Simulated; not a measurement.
Computed results, one entry a study.

## Electron–phonon scattering in ZnCu in the L11 ordering

Symmetry: R-3m, No. 166, trigonal system. The conventional cell has a = 2.621 Å, b = 2.621 Å, c = 12.463 Å, α = 90.00°, β = 90.00°, γ = 120.00°. Nearest to Cu lie 6 Zn at 2.57 Å and 6 Cu at 2.62 Å. Nearest to Zn lie 6 Cu at 2.57 Å and 6 Zn at 2.62 Å. Farther neighbours are not listed.

```yaml
method: DFT PBEsol, scalar-relativistic, plane waves, PAW
program: unnamed code
settings_of_one_run: cutoff 420 eV, 8×8×8 k-mesh, Methfessel-Paxton occupations, smearing width 0.2 eV, 12×12×12 scattering mesh, electron occupations off, 2×2×2 q-mesh
cost: 10 runs, 19 min in all on 4 threads of Intel Xeon Platinum 8488C (Sapphire Rapids), shared host (the runs of this entry)
notes: The structure was built from a prototype and need not be the compound’s stable phase. The resistivity is not converged: the component that moves most changes by 23 % between the two finest meshes at 300 K. The structure is a hand-built model. In the run quoted no mode is imaginary at the wavevectors of the 2×2×2 mesh; wavevectors off that mesh are interpolated. Only scattering by harmonic phonons counts; impurities, grain boundaries and thermal expansion are left out. The structure was built by hand as an ordered model, and its stability against other phases was not tested.
run: PBEsol, q 2×2×2, k 8×8×8, scattering 12×12×12
coupling_constant_lambda: 0.243
log_mean_phonon_energy_omega_log: 14.8 meV
states_at_the_fermi_level: 0.261 states/eV/spin/cell
resistivity_at_300_k_principal_values: 3.32, 3.93, 3.93 μΩ cm
drude_plasma_energy: 9.04 eV
resistivity_times_mean_free_path: 7.54 × 10⁻¹⁶ Ω m²
change_between_its_two_finest_scattering_meshes: λ 192 %, resistivity at 300 K 23 %
time_of_that_run: 78 s
mean_coupling_lambda_at_the_supercell_s_wavevectors_pbesol_k_12x12x12_width_0p298_ev: 0.184
```

On the last rung that gave a resistivity at the base settings (q 2×2×2, k 8×8×8, scattering 12×12×12), ZnCu in the L11 ordering has λ = 0.24 and a phonon-limited resistivity of 3.73 μΩ cm at 300 K. Couplings at a small supercell's wavevectors rest on few pairs of levels; they show trends and are no converged coupling constant.

[Logs are printed without paths, hosts, clocks, repeated set-up lines and the standing remarks that a program may print on its own settings, such as how far it seeks lower states.]

[Hosts, paths, dates, database ids (printed as entryN), source tags and the programs' standing remarks are cut or masked in the printed files.]
